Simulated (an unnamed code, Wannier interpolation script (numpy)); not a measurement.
# 1T CrF2 monolayer: intrinsic Hall effects

Wanted: a Wannier model of 1T CrF2 monolayer with spin–orbit coupling, checked against the run, and its Hall response.

Main program and level: unnamed code; PBE, plane waves, spinors with spin–orbit coupling; Wannier interpolation.

### 1. The starting structure

The cell holds 3 atoms: 1 Cr and 2 F. Cell: a = 2.689 Å, b = 2.689 Å, c = 15.260 Å, α = 90.0°, β = 90.0°, γ = 120.0°. own sheet built from covalent radii, 13 A of vacuum; start for a relaxation. Vacuum lies along c.

As a file:

```cif
data_structure
_symmetry_space_group_name_H-M 'P 1'
_symmetry_Int_Tables_number 1
_cell_length_a 2.6891
_cell_length_b 2.6891
_cell_length_c 15.2600
_cell_angle_alpha 90.000
_cell_angle_beta 90.000
_cell_angle_gamma 120.000
_cell_volume 95.57
loop_
_atom_site_label
_atom_site_type_symbol
_atom_site_fract_x
_atom_site_fract_y
_atom_site_fract_z
_atom_site_occupancy
Cr1 Cr 0.00000 0.00000 0.50000 1
F2 F 0.33333 0.66667 0.57411 1
F3 F 0.66667 0.33333 0.42589 1
```

 

### 2. Coarse relaxation

The built sheet is only a guess, so atoms and in-plane cell are relaxed first, cheaply: no spin–orbit coupling and a coarse mesh. The height of the cell is held.

input.yaml

```yaml
crystal:
  lattice:
    - [2.68912, 0.0, 0.0]
    - [-1.34456, 2.328846, 0.0]
    - [0.0, 0.0, 15.26]
  atoms:
    - { symbol: Cr, position: [0.0, 0.0, 0.5], spin: 3.0 }
    - { symbol: F, position: [0.33333333, 0.66666667, 0.57411117] }
    - { symbol: F, position: [0.66666667, 0.33333333, 0.42588883] }
magnetization:
  spin_polarized: true
kpoints:
  mp_grid: { grid: [7, 7, 1] }
scf:
  occupations: { method: fermi_dirac, width: 0.05 }
  max_iter: 100
hamiltonian:
  xc: pbe
relax:
  adjacent_minimum: "off"
  f_tol: 0.05
  max_steps: 40
  cell: { fix: [c, alpha, beta] }
```

Command:

```
$ dft run input.yaml --threads 4 --pin off --max-ram 10240MiB --backend cpu --events-out ev --progress --plain --runs-dir out
```

Numbers of over 12 decimals in the logs are rounded to 6 here.

What it wrote:

```text
Engine: dft, aarch64-unknown-linux-gnu
Pseudopotentials: kind: paw
Pseudopotential: Cr, paw, valence charge 14, recommended cutoff 420 eV (normal), Cr.paw
Pseudopotential: F, paw, valence charge 7, recommended cutoff 420 eV (normal), F.paw
Functional definition: PBE
  parameter kappa = 0.804
  parameter beta = 0.066725
[...]
F+E_penalty+E_count = -4995.10502487 eV   max|allowed force component| = 8.819e-5 eV/Å   (the final SCF, on the basis selected at the relaxed cell)
  cell:  # Å, volume = 149.1333 Å³
    - [3.359268, 0, 0]
    - [-1.679634, 2.909212, 0]
    - [0, 0, 15.26]
  atoms:
    - { symbol: Cr, position: [0, 0, 0.500000] }
    - { symbol: F, position: [0.333333, 0.666667, 0.557348] }
    - { symbol: F, position: [0.666667, 0.333333, 0.442652] }
[key lines of the parts left out:]
SCF converged after 8 iterations
Magnetization: 4.0000 μB (16.0000 up, 12.0000 down)
Free energy (F): -4995.105025 eV
Fermi energy:    -0.749634 eV
P = ⅓ Tr σ = 0.0020 GPa (0.020 kbar)
```

The job ended after 14 s (4 threads of Arm Neoverse V2, shared host; peak memory 0.43 GiB).

Step by step:

| step | energy less that of the first step (eV) | largest force component (eV/Å) | pressure (GPa) | volume (Å³) |
| --- | --- | --- | --- | --- |
| 1 | 0.0000 | 2.4852 | 11.12 | 95.57 |
| 2 | -0.3952 | 1.1852 | 5.26 | 101.47 |
| 3 | -0.5414 | 0.1996 | 0.82 | 108.01 |
| 4 | -0.6237 | 0.5605 | 5.16 | 110.44 |
| 5 | -0.8544 | 0.1398 | 0.10 | 120.69 |
| 6 | -0.8652 | 0.1513 | -0.89 | 123.88 |
| 7 | -0.8674 | 0.0684 | -0.69 | 124.08 |
| 8 | -0.8680 | 0.0009 | -0.48 | 124.09 |
| 9* | -1.1901 | 0.0200 | 2.97 | 124.09 |
| 10 | -1.3984 | 0.0398 | 1.73 | 134.81 |
| 11 | -1.4351 | 0.0841 | -0.27 | 146.09 |
| 12 | -1.4455 | 0.0012 | 0.00 | 143.85 |
| 13 | -1.4448 | 0.0011 | -0.07 | 144.14 |
| 14* | -1.5261 | 0.0030 | 0.58 | 144.14 |
| 15 | -1.5338 | 0.0072 | 0.20 | 147.21 |
| 16 | -1.5333 | 0.0042 | 0.01 | 148.78 |
| 17* | -1.5397 | 0.0048 | 0.03 | 148.78 |
| 18 | -1.5394 | 0.0001 | 0.00 | 149.13 |
| 19* | -1.5397 | 0.0001 | 0.00 | 149.13 |

Relaxation steps marked * repeat the geometry before them on a plane-wave basis chosen anew for their cell, so energy and pressure can jump there.

Forces are held to the 12 operations that the run works with; a distortion that breaks them can't arise in this run.

```
cell as run  before  after   change
      a (Å)   2.689  3.359  +24.9 %
      b (Å)   2.689  3.359  +24.9 %
```

The atoms that moved most (Å, along periodic axes as changes of fractional coordinates times the final cell, across vacuum about the mean position):

```
atom     dx     dy      dz  length
  F2  0.000  0.000  -0.256   0.256
  F3  0.000  0.000   0.256   0.256
```

The relaxed structure:

```xyz
3
Lattice="3.3593 0.0000 0.0000 -1.6796 2.9092 0.0000 0.0000 0.0000 15.2600" Properties=species:S:1:pos:R:3
Cr    0.0000    0.0000    7.6300
F     0.0000    1.9395    8.5051
F     1.6796    0.9697    6.7549
```

### 3. Relaxation

A finer mesh and a tighter force limit carry the relaxation on; a new start also renews the basis for the changed cell.

input.yaml, the sections that differ from step 2:

```yaml
crystal:
  lattice:
    - [3.3592683134, 0.0, 0.0]
    - [-1.6796341567, 2.9092116976, 0.0]
    - [0.0, 0.0, 15.26]
  atoms:
    - { symbol: Cr, position: [0.0, 0.0, 0.5], spin: 3.0 }
    - { symbol: F, position: [0.3333333333, 0.6666666667, 0.5573484173] }
    - { symbol: F, position: [0.6666666667, 0.3333333333, 0.4426515827] }
kpoints:
  mp_grid: { grid: [8, 8, 1] }
relax:
  adjacent_minimum: "off"
  f_tol: 0.01
  max_steps: 60
  cell: { fix: [c, alpha, beta] }
# magnetization, scf, hamiltonian: as in step 2
```

What it wrote:

```text
[...]
Crystal: 3 atoms, lattice volume = 149.133 Å³
Basis set: ecut = 420 eV, 2955 PW (Γ), exchange–correlation on 48×48×216 points (8 copies of the dense FFT grid, shifted against one another)
Bands: 20, of which v1, the nominal top of the filled ones, is band 14 counted from 1 (13 counted from 0)
Symmetry: 12 space group operations
[...]
P = ⅓ Tr σ = 0.0029 GPa (0.029 kbar)
--- Relaxed structure (1 steps of the walk, 1 accepted, 1 SCFs on fresh bases) ---
[...]
cell:  # Å, volume = 149.1333 Å³
    - [3.359268, 0.0, 0.0]
    - [-1.679634, 2.909212, 0.0]
    - [0.0, 0.0, 15.26]
  atoms:
    - { symbol: Cr, position: [0.0, 0.0, 0.5] }
    - { symbol: F, position: [0.333333, 0.666667, 0.5573484173] }
    - { symbol: F, position: [0.666667, 0.333333, 0.4426515827] }
[key lines of the parts left out:]
SCF converged after 5 iterations
Magnetization: 4.0000 μB (16.0000 up, 12.0000 down)
Free energy (F): -4995.104513 eV
Fermi energy:    -0.764186 eV
```

Elapsed: 1.8 s, on 4 threads; peak memory 0.42 GiB.

Little changed from the start: no atom moved by 0.005 Å and no cell edge by 0.1 %.

The relaxations use PAW potentials, the runs below norm-conserving ones.

### 4. Self-consistent run

Without spin–orbit coupling the anomalous Hall conductivity of a collinear magnet vanishes, so the run uses two-component states. It also sets the energy scale for the windows of the Wannier step. With the coupling on, the direction of the moments lowers the symmetry and decides which components may be finite. A path through the zone is solved too, as a test for the model.

Starting order: parallel moments, majority spin along (0.00, 0.00, 1.00).

input.yaml

```yaml
crystal:
  lattice:
    - [3.3592683134, 0.0, 0.0]
    - [-1.6796341567, 2.9092116976, 0.0]
    - [0.0, 0.0, 15.26]
  atoms:
    - { symbol: Cr, position: [0.0, 0.0, 0.5], spin: 3.0, spin_axis: [0.0, 0.0, 1.0] }
    - { symbol: F, position: [0.3333333333, 0.6666666667, 0.5573484173] }
    - { symbol: F, position: [0.6666666667, 0.3333333333, 0.4426515827] }
kpoints:
  mp_grid: { grid: [7, 7, 1] }
  band_path:
    path:
      - [0.0, 0.0, 0.0]
      - [0.5, 0.0, 0.0]
      - [0.3333333333, 0.3333333333, 0.0]
      - [0.0, 0.0, 0.0]
    npoints: 15
scf:
  occupations: { method: fermi_dirac, width: 0.05 }
  n_extra_bands: 10
  max_iter: 120
hamiltonian:
  xc: pbe
  pseudopotentials: { kind: nc_fr }
magnetization:
  noncollinear: true
  spin_orbit: true
basis:
  ecutwfc: 1020.0
output:
  write_bands: true
  eigenvalues: true
checkpoint:
  write: ck
```

What it wrote:

```text
Warning: basis.ecutwfc = 1020 eV is below the records' recommended 1278.935154 eV, and the density's cutoff is lower with it unless basis.ecutrho_ratio is high enough to keep the records' density cutoff: compare with a run at a higher cutoff
[...]
Crystal: 3 atoms, lattice volume = 149.133 Å³
Basis set: ecut = 1020 eV, 11029 PW (Γ)
Bands: 38, of which v1, the nominal top of the filled ones, is band 28 counted from 1 (27 counted from 0)
Symmetry: 6 space group operations + 6 with time reversal
[...]
k-points: 8 of 49 (time reversal used)
Projection manifold: j_resolved (fully-relativistic pseudo-atomic orbitals)
[...]
Starting moments: Σ|m| = 3 μB on 1 of 3 sites
[...]
SCF iter   1: F=—  HF=-3766.493956 eV  |F-HF|=—  |Δ(HF+E_count)|=         —  Δρ=7.02e-2  dr2=6.80e0  dr2_m=9.15e-1  ethr=3.10e-3  |M|=3.98e0 ∫|m|=3.98e0 μB  |m|>n=1.7e-1 m-floor=1.7e-1 τ_xc=0.0e0 mc-row=1.7e-1  β_m=1.00  ⟨swp⟩=13.4  Hψ=2047  notcnv=0  defer=1
[...]
SCF iter   5: F=—  HF=-3765.093915 eV  |F-HF|=—  |Δ(HF+E_count)|=   1.34e-4  Δρ=1.30e-3  dr2=7.07e-4  dr2_m=4.52e-5  ethr=4.07e-5  |M|=4.00e0 ∫|m|=4.04e0 μB  |m|>n=5.7e-3 m-floor=5.8e-3 τ_xc=2.6e-3 mc-row=5.8e-3 uncertified=72488  β_m=0.30  ⟨swp⟩=2.0  Hψ=457  notcnv=0  defer=29
[...]
spin-set hold released at iteration 5 (site moments contracting): the magnetisation degrees of freedom join the quasi-Newton model from the next iteration; the mixer history was flushed
SCF iter   6: F=—  HF=-3765.094104 eV  |F-HF|=—  |Δ(HF+E_count)|=   1.89e-4  Δρ=9.25e-4  dr2=3.40e-4  dr2_m=2.22e-5  ethr=2.53e-6  |M|=4.00e0 ∫|m|=4.04e0 μB  |m|>n=2.2e-1 m-floor=2.2e-1 τ_xc=2.8e-3 mc-row=2.2e-1 uncertified=28812  β_m=0.63  ⟨swp⟩=2.0  Hψ=347  notcnv=0  defer=29
[...]
SCF iter  11: F=-3765.094438 eV  HF=-3765.094438 eV  |F-HF|=3.58e-8  |Δ(HF+E_count)|=   2.64e-8  Δρ=9.71e-6  dr2=5.22e-8  dr2_m=1.33e-8  ethr=3.57e-10  |M|=4.00e0 ∫|m|=4.04e0 μB  |m|>n=3.5e-2 m-floor=3.5e-2 τ_xc=5.1e-3 mc-row=3.5e-2 uncertified=3164  ⟨swp⟩=12.9  Hψ=1069  notcnv=0
SCF 1 converged in 11 iterations: F = -3765.094438 eV  dr2 = 5.22e-8
NSCF: frozen V_eff on 46 k-points
SCF converged after 11 iterations
Magnetization: |M| = 3.9993 μB,  M = (+0.0000, -0.0000, +3.9993) μB
Absolute magnetization: 4.0361 μB (∫|m|)
  site 0: m = (+0.0000, -0.0000, +3.2696) μB, |m| = 3.2696 μB  (R = 0.88 Å)
  site 1: m = (+0.0000, +0.0000, +0.0233) μB, |m| = 0.0233 μB  (R = 0.88 Å)
  site 2: m = (+0.0000, -0.0000, +0.0233) μB, |m| = 0.0233 μB  (R = 0.88 Å)
Free energy (F): -3765.094438 eV
[...]
Internal energy: -3765.081931 eV  (E = F + TS)
E sigma→0 (E₀):  -3765.088185 eV
Entropy (-TS):   -0.012506 eV (-4.169 meV/atom)
Fermi energy:    -0.798560 eV
[...]
--- Band table (eV; the first three rows and the last of 8) ---
  k-point 0: bands = [... 24 lower, -2.5660, -2.5636, -2.0362, -0.3656, -0.3415, 0.6584, 0.8746, 1.4700, ... 6 higher]
  k-point 1: bands = [... 24 lower, -2.5093, -2.4731, -2.0731, -0.6259, -0.4148, 1.1990, 1.2044, 1.4360, ... 6 higher]
  k-point 2: bands = [... 24 lower, -2.4232, -2.3221, -2.2334, -1.0439, -0.5158, 1.3165, 1.5560, 1.8133, ... 6 higher]
  k-point 7: bands = [... 24 lower, -2.5012, -2.2549, -2.2230, -1.1043, -0.9158, 1.4448, 1.6075, 1.7524, ... 6 higher]
```

Wall time 39 s (4 threads); peak memory 1.6 GiB.

Numbers from this step:

- Fermi energy: -0.7986 eV
- magnetization: 3.999 μB

Spin moment about the atom, smooth weight 0.5 Å wide by atom:

```
atom  x (μB)  y (μB)  z (μB)  size
 Cr1    0.00    0.00    3.40  3.40
  F2    0.00    0.00    0.33  0.33
  F3    0.00    0.00    0.33  0.33
```

The run ends ferromagnetic, in the typed pattern.

The cutoff lies under the one recommended for these potentials, to save time; total energies need not be converged at it.

### 5. Topological invariants

The run restarts from the converged density, follows the filled states over planes of the zone, and reads parities where the symmetry of the state allows it.

input.yaml, the sections that differ from step 4:

```yaml
kpoints:
  mp_grid: { grid: [7, 7, 1] }
checkpoint:
  read: ck
output:
  topological_invariants: true
# crystal, scf, hamiltonian, magnetization, basis: as in step 4
```

What it wrote:

```text
[...]
Crystal: 3 atoms, lattice volume = 149.133 Å³
Basis set: ecut = 1020 eV, 11029 PW (Γ)
Bands: 38, of which v1, the nominal top of the filled ones, is band 28 counted from 1 (27 counted from 0)
Symmetry: 6 space group operations + 6 with time reversal
[...]
k-points: 8 of 49 (time reversal used)
[...]
smallest direct gap kept (no minimum is searched for): 0.0111 eV, known to 8.3e-3 eV, at k = (0.3334, 0.3334, 0.0000) in reciprocal vectors
  plane       C
  k3 = 0      –   in a cell that reaches it, or an image of one, bands 28 and 29 are not found separated: smallest gap kept 0.0111 eV, known to 8.3e-3 eV, at k = (0.3334, 0.3334, 0.0000) in reciprocal vectors
[key lines of the parts left out:]
Converged-ψ floor refinement (derivative, response, wavefunction or occupation consumer): ⟨swp⟩=8.2  Hψ=1197  notcnv=0
SCF converged after 3 iterations
Magnetization: |M| = 3.9993 μB,  M = (+0.0000, -0.0000, +3.9993) μB
Free energy (F): -3765.094438 eV
Fermi energy:    -0.798608 eV
```

Wall time 39 s (4 threads); peak memory 1.6 GiB; 2.5 min of CPU time.

Planes of the zone:

| normal | place | result |
| --- | --- | --- |
| b3 | centre | bands touch or are unresolved |

The lowest 28 bands and the next ones touch, or come too close for this mesh to tell, so no index of the whole zone is read.

### 6. Wannier functions

Hall sums need up to millions of k-points, far too many to solve directly. Wannier functions carry the Hamiltonian from a coarse mesh to any point. States in the frozen window are kept exactly on the mesh, and the wide outer window gives the s and p orbitals states to project on.

Trial orbitals: Cr 4s, Cr 3d, F 2s and F 2p (28 spinor functions). The windows are counted from the Fermi energy of the run before: outer to 12.3 eV above it, frozen to 2.9 eV.

input.yaml, the sections that differ from step 5:

```yaml
checkpoint:
  read: ck
  post_process_only: true
output:
  wannier:
    kmesh: [5, 5, 1]
    projections:
      - { species: Cr, l: s, shell: 4 }
      - { species: Cr, l: d, shell: 3 }
      - { species: F, l: s, shell: 2 }
      - { species: F, l: p, shell: 2 }
    seedname: w
    disentanglement:
      window: [-26.44, 11.46]
      frozen_window: [-26.44, 2.05]
      conv_tol: 1.0e-07
      mix: 1.0
    minimise: true
    conv_tol: 1.0e-05
    max_iter: 1500
    write_tb: true
    ahc: { kmesh: [15, 15, 1], sigma_tolerance_s_per_cm: 25.0 }
# crystal, kpoints, scf, hamiltonian, magnetization, basis: as in step 5
```

What it wrote:

```text
[...]
Crystal: 3 atoms, lattice volume = 149.133 Å³
Basis set: ecut = 1020 eV, 11029 PW (Γ)
Bands: 38, of which v1, the nominal top of the filled ones, is band 28 counted from 1 (27 counted from 0)
Symmetry: 6 space group operations + 6 with time reversal
[...]
k-points: 8 of 49 (time reversal used)
Projection manifold: j_resolved (fully-relativistic pseudo-atomic orbitals)
[...]
SCF 1: post-processed at a frozen density
[...]
WARN: eigensolver did not converge (k=2): 1 band(s) unlocked after 20 sweeps at ethr=2.50e-12 eV (storage-precision floor; scheduled 1.00e-12 eV) (lowest unlocked band 37, counted from 0; max residual 8.58e-5 eV among the unlocked bands, 8.58e-5 eV over every band; other slots of this pass that fall short are told together in one closing line; warning suppressed until the next SCF loop or pass starts)
WARN: eigensolver did not converge in 3 slots of this pass, the one above among them; of largest residual over every band (k=5): 3 band(s) unlocked (lowest unlocked band 35, counted from 0; max residual 7.36e-3 eV among the unlocked bands, 7.36e-3 eV over every band); of lowest unlocked band (k=5): band 35
the Wannier pass solved 6 of the 25 points of its mesh, and has the states at the others by symmetry: states obtained by the crystal's operations at points that were solved too leave a residual of 4.64e-13 eV (read by the count's bands and the next), within 1.11e-5 eV
[...]
post-processed at a frozen density (a non-self-consistent diagonalisation pass)
Frozen density: held to its close (this run's Kohn–Sham map moves it by 0.972 times the closing residual that it is held to, a close tighter than 2.5e-8 e/Å³ being held as that figure; up to 4 times is held)
Magnetization: |M| = 3.9993 μB,  M = (+0.0000, -0.0000, +3.9993) μB
Absolute magnetization: 4.0361 μB (∫|m|)
  site 0: m = (+0.0000, -0.0000, +3.2696) μB, |m| = 3.2696 μB  (R = 0.88 Å)
  site 1: m = (+0.0000, +0.0000, +0.0233) μB, |m| = 0.0233 μB  (R = 0.88 Å)
  site 2: m = (+0.0000, +0.0000, +0.0233) μB, |m| = 0.0233 μB  (R = 0.88 Å)
Free energy (F): -3765.094438 eV
[...]
Internal energy: -3765.081931 eV  (E = F + TS)
E sigma→0 (E₀):  -3765.088185 eV
Entropy (-TS):   -0.012506 eV (-4.169 meV/atom)
Fermi energy:    -0.798560 eV
[...]
--- Band table (eV; the first three rows and the last of 8) ---
  k-point 0: bands = [... 24 lower, -2.5660, -2.5636, -2.0362, -0.3656, -0.3415, 0.6584, 0.8746, 1.4700, ... 6 higher]
  k-point 1: bands = [... 24 lower, -2.5093, -2.4731, -2.0731, -0.6259, -0.4148, 1.1990, 1.2044, 1.4360, ... 6 higher]
  k-point 2: bands = [... 24 lower, -2.4232, -2.3221, -2.2334, -1.0439, -0.5158, 1.3165, 1.5560, 1.8133, ... 6 higher]
  k-point 7: bands = [... 24 lower, -2.5012, -2.2549, -2.2230, -1.1043, -0.9158, 1.4448, 1.6075, 1.7524, ... 6 higher]
Wannier search: line search 1 of at most 1500: gauge-dependent spread (as the search counts it) 3.2358073 Å², largest recent change 1.3e0 Å² and fall left 3.6e-3 Å² against conv_tol 1.0e-5 Å², 0 stops escaped
WARN: <dir> 486 periodic images of 486 elements of H(R) lie 4.88e-4 to 1.95e-3 Å beyond their element's nearest image, near the 9.77e-4 Å window within which an element is shared among its images; whether they share it moves the interpolated H(k) by 1.1e-2 eV (Frobenius norm, root mean square over the Brillouin zone); at the model's own mesh points H(k) does not change
```

Run time: 36 s. Hardware: 4 threads; peak memory 1.4 GiB.

Numbers from this step:

```yaml
gauge_invariant_spread: 17.75 Å²
total_spread: 19.72 Å²
line_searches_of_the_spread: 45
subspace_iterations: 19
mean_miss_of_frozen_states_between_mesh_points: 0.001645 eV
```

w.ahc.toml

```text
mesh = [15, 15, 1]
sigma_tolerance_s_per_cm = 25.0
# the errors of sigma are of its sum over the zone: they say nothing of the Wannier model that is summed
dis_n_iter = 19
dis_converged = true
minimise_n_iter = 45
minimise_converged = true
minimise_end = "settled"
b_vectors_match_mmn = true
fermi_source = "both-meshes"

[[fermi]]
fermi_ev = -0.8026
sigma_source = "wannier-interpolation"
sigma_s_per_cm = [-0.0003, 0.0095, 9.0005]

[fermi.scan]
fermi_ev = -0.8026
bz_sum = "stratified"
sigma_s_per_cm = [-0.0003, 0.0095, 9.0005]
sigma_error_s_per_cm = [0.0149, 0.0122, 0.1902]
stratified_sigma_s_per_cm = [-0.0003, 0.0095, 9.0005]
stratified_standard_error_s_per_cm = [0.0149, 0.0122, 0.1902]
near_crossing_error_s_per_cm = 0.1728
filled_states_min_max = [19, 21]
cells_refined = 0

[fermi.scan.terms_ang2]
omega_bar = [-0.0000, -0.0000, 0.0062]
d_a = [0.0000, -0.0000, -0.0028]
d_d = [0.0000, 0.0000, -0.0585]
```

The run warns that some states missed the solver's threshold; the test on the path below shows whether that reached the model.

(Continued in part 2 of 2.)

[Logs and program files are shortened in this print: banners, set-up blocks, solver, clock and traceback lines can be left out without a mark of their own.]

[Logs are printed without paths, hosts, clocks, repeated set-up lines and the standing remarks that a program may print on its own settings, such as how far it seeks lower states.]

[Hosts, paths, dates, database ids (printed as entryN), source tags and the programs' standing remarks are cut or masked in the printed files.]

[Where a cell is said to come from a database of computed structures, the database is the Materials Project.]

[Lattice constants of own cells that a recipe calls measured were typed without a cited source.]
